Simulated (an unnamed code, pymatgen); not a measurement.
**Powder patterns of CoBiS3 with pymatgen**

Aim: the powder lines of CoBiS3, from the structure by a short script. The structure is made up (other elements in a known structure type) and was relaxed with DFT (PBE) in that symmetry; it need not be stable.

Library: pymatgen 2026.9.24; kinematic powder X-ray diffraction, neutral independent atoms without anomalous dispersion, Lorentz-polarisation factor of an unpolarised beam without monochromator. For the neutron runs: kinematic powder neutron diffraction, constant wavelength, bound coherent scattering lengths of natural elements, Lorentz factor 1/(sin² θ cos θ), nuclear scattering alone.

## Run 1: Cu Kα1 X-rays, λ = 1.54056 Å

sample.cif:

```cif
data_sample
_cell_length_a 4.28946
_cell_length_b 4.28946
_cell_length_c 5.58269
_cell_angle_alpha 90.0000
_cell_angle_beta 90.0000
_cell_angle_gamma 90.0000
_space_group_name_H-M_alt 'P4mm'
_space_group_IT_number 99
loop_
_space_group_symop_operation_xyz
  'x,y,z'
  '-y,x,z'
  '-x,-y,z'
  'y,-x,z'
  '-x,y,z'
  'y,x,z'
  'x,-y,z'
  '-y,-x,z'
loop_
_atom_site_label
_atom_site_type_symbol
_atom_site_fract_x
_atom_site_fract_y
_atom_site_fract_z
_atom_site_occupancy
  Bi1 Bi 0.000000 0.000000 0.02820 1
  Co1 Co 0.500000 0.500000 0.59543 1
  S1 S 0.000000 0.500000 0.71083 1
  S2 S 0.500000 0.500000 0.20631 1
```

File run.py:

```python
from pymatgen.analysis.diffraction.xrd import XRDCalculator
from pymatgen.io.cif import CifParser

s = CifParser("sample.cif", occupancy_tolerance=1.01).parse_structures(primitive=False)[0]
print(s.composition.formula, "|", len(s), "sites | density %.3f g/cm^3" % s.density)
calc = XRDCalculator(wavelength="CuKa1", debye_waller_factors={"Bi": 0.36, "Co": 0.58, "S": 0.69})
pat = calc.get_pattern(s, two_theta_range=(0, 65))
print("two_theta,d_spacing,intensity,reflections")
for tt, d, i, hkls in zip(pat.x, pat.d_hkls, pat.y, pat.hkls):
    if i < 2:
        continue
    print(f"{tt:.3f},{d:.4f},{i:.2f}," + " ".join("(" + " ".join(map(str, h["hkl"])) + ")x%d" % h["multiplicity"] for h in hkls))
```

```console
$ python run.py
```

```text
Co1 Bi1 S3 | 5 sites | density 5.886 g/cm^3
two_theta,d_spacing,intensity,reflections
15.862,5.5827,27.60,(0 0 1)x2
20.690,4.2895,15.80,(1 0 0)x4
26.178,3.4014,100.00,(1 0 1)x8
29.424,3.0331,33.29,(1 1 0)x4
32.038,2.7913,11.73,(0 0 2)x2
33.598,2.6652,34.66,(1 1 1)x8
38.445,2.3396,23.35,(1 0 2)x8
42.096,2.1447,29.69,(2 0 0)x4
44.052,2.0539,29.14,(1 1 2)x8
45.255,2.0021,8.39,(2 0 1)x8
47.349,1.9183,4.50,(2 1 0)x8
48.904,1.8609,3.64,(0 0 3)x2
50.249,1.8142,33.38,(2 1 1)x16
53.642,1.7072,15.15,(1 0 3)x8
53.863,1.7007,10.52,(2 0 2)x8
58.107,1.5862,3.05,(1 1 3)x8
58.316,1.5810,13.60,(2 1 2)x16
61.050,1.5166,9.16,(2 2 0)x4
63.515,1.4635,3.14,(2 2 1)x8
```

It took 1.4 s on 4 threads of Arm Neoverse V1, with other jobs on the host, peak memory 0.2 GiB.

19 lines are printed; the strongest is 101 at 26.18° (d = 3.401 Å).

## Run 2: neutrons of λ = 1.5402 Å

File run.py:

```python
from pymatgen.analysis.diffraction.neutron import NDCalculator
from pymatgen.core import Structure

s = Structure.from_file("sample.cif")
print(s.composition.formula, "|", len(s), "sites | density %.3f g/cm^3" % s.density)
calc = NDCalculator(wavelength=1.5402, debye_waller_factors={"Bi": 0.62, "Co": 0.89, "S": 0.8})
pat = calc.get_pattern(s, two_theta_range=(5, 55))
rows = sorted(zip(pat.y, pat.x, pat.d_hkls, pat.hkls), key=lambda r: -r[0])[:25]
print("the strongest lines\n     I   2theta       d  hkl")
for i, tt, d, hkls in rows:
    print("%6.1f %8.3f %7.4f  " % (i, tt, d) + " ".join("(" + " ".join(map(str, h["hkl"])) + ")x%d" % h["multiplicity"] for h in hkls))
```

```console
$ python run.py
```

```text
Co1 Bi1 S3 | 5 sites | density 5.886 g/cm^3
the strongest lines
     I   2theta       d  hkl
 100.0   26.171  3.4014  (1 0 1)x8
  92.9   33.590  2.6652  (1 1 1)x8
  80.5   42.086  2.1447  (2 0 0)x4
  57.7   44.041  2.0539  (1 1 2)x8
  57.0   50.236  1.8142  (2 1 1)x16
  46.2   38.436  2.3396  (1 0 2)x8
  41.4   53.628  1.7072  (1 0 3)x8
  28.8   15.858  5.5827  (0 0 1)x2
  28.4   29.417  3.0331  (1 1 0)x4
  24.1   53.849  1.7007  (2 0 2)x8
  16.3   32.030  2.7913  (0 0 2)x2
  14.9   45.244  2.0021  (2 0 1)x8
   8.9   48.892  1.8609  (0 0 3)x2
   8.8   20.685  4.2895  (1 0 0)x4
   3.7   47.337  1.9183  (2 1 0)x8
```

It took 1.4 s on 4 threads of Arm Neoverse V1, on a shared host, peak memory 0.2 GiB.

15 lines are printed; the strongest is 101 at 26.17° (d = 3.401 Å).

## Run 3: Mo Kα (mean) X-rays, λ = 0.71073 Å

File run.py:

```python
from pymatgen.analysis.diffraction.xrd import XRDCalculator
from pymatgen.core import Lattice, Structure

s = Structure.from_spacegroup(
    "P4mm", Lattice.tetragonal(4.28946, 5.58269),
    ["Bi", "Co", "S", "S"],
    [[0, 0, 0.0282],
     [0.5, 0.5, 0.59543],
     [0, 0.5, 0.71083],
     [0.5, 0.5, 0.20631]], tol=1e-3)
print(s.composition.formula, "|", len(s), "sites | density %.3f g/cm^3" % s.density)
calc = XRDCalculator(wavelength="MoKa")
pat = calc.get_pattern(s, two_theta_range=(1, 30))
rows = sorted(zip(pat.y, pat.x, pat.d_hkls, pat.hkls), key=lambda r: -r[0])[:25]
print("the strongest lines\n     I   2theta       d  hkl")
for i, tt, d, hkls in rows:
    print("%6.1f %8.3f %7.4f  " % (i, tt, d) + " ".join("(" + " ".join(map(str, h["hkl"])) + ")x%d" % h["multiplicity"] for h in hkls))
```

```console
$ python run.py
```

```text
Co1 Bi1 S3 | 5 sites | density 5.886 g/cm^3
the strongest lines
     I   2theta       d  hkl
 100.0   11.994  3.4014  (1 0 1)x8
  39.8   22.592  1.8142  (2 1 1)x16
  36.4   15.325  2.6652  (1 1 1)x8
  33.9   13.457  3.0331  (1 1 0)x4
  33.5   19.075  2.1447  (2 0 0)x4
  33.2   19.926  2.0539  (1 1 2)x8
  26.3    7.299  5.5827  (0 0 1)x2
  25.3   17.473  2.3396  (1 0 2)x8
  18.7   24.029  1.7072  (1 0 3)x8
  17.3   25.980  1.5810  (2 1 2)x16
  15.2    9.504  4.2895  (1 0 0)x4
  12.9   24.122  1.7007  (2 0 2)x8
  12.2   14.628  2.7913  (0 0 2)x2
  12.1   27.104  1.5166  (2 2 0)x4
   9.5   20.448  2.0021  (2 0 1)x8
   8.9   29.732  1.3851  (3 0 1)x8
   7.6   29.290  1.4056  (2 0 3)x8
   5.1   21.351  1.9183  (2 1 0)x8
   4.3   22.018  1.8609  (0 0 3)x2
   4.1   28.106  1.4635  (2 2 1)x8
   3.8   25.893  1.5862  (1 1 3)x8
   1.4   29.502  1.3957  (0 0 4)x2
   1.2   28.782  1.4298  (3 0 0)x4
```

Time and hardware: 1.3 s on 4 threads of Arm Neoverse V1, on a shared host, peak memory 0.2 GiB.

23 lines are printed; the strongest is 101 at 11.99° (d = 3.401 Å).

**Reading.** The cell of run 1 is tetragonal, P4mm. In the true structure no condition holds for general hkl: the lattice is primitive. The space group sets no further condition on zones or rows. Absences alone leave P4, P-4, P4/m, P422, P4mm, P-42m, P-4m2 and P4/mmm; intensities must choose among them.

[Logs are printed without paths, hosts, clocks, repeated set-up lines and the standing remarks that a program may print on its own settings, such as how far it seeks lower states.]

[A formula made up here can match a known compound.]
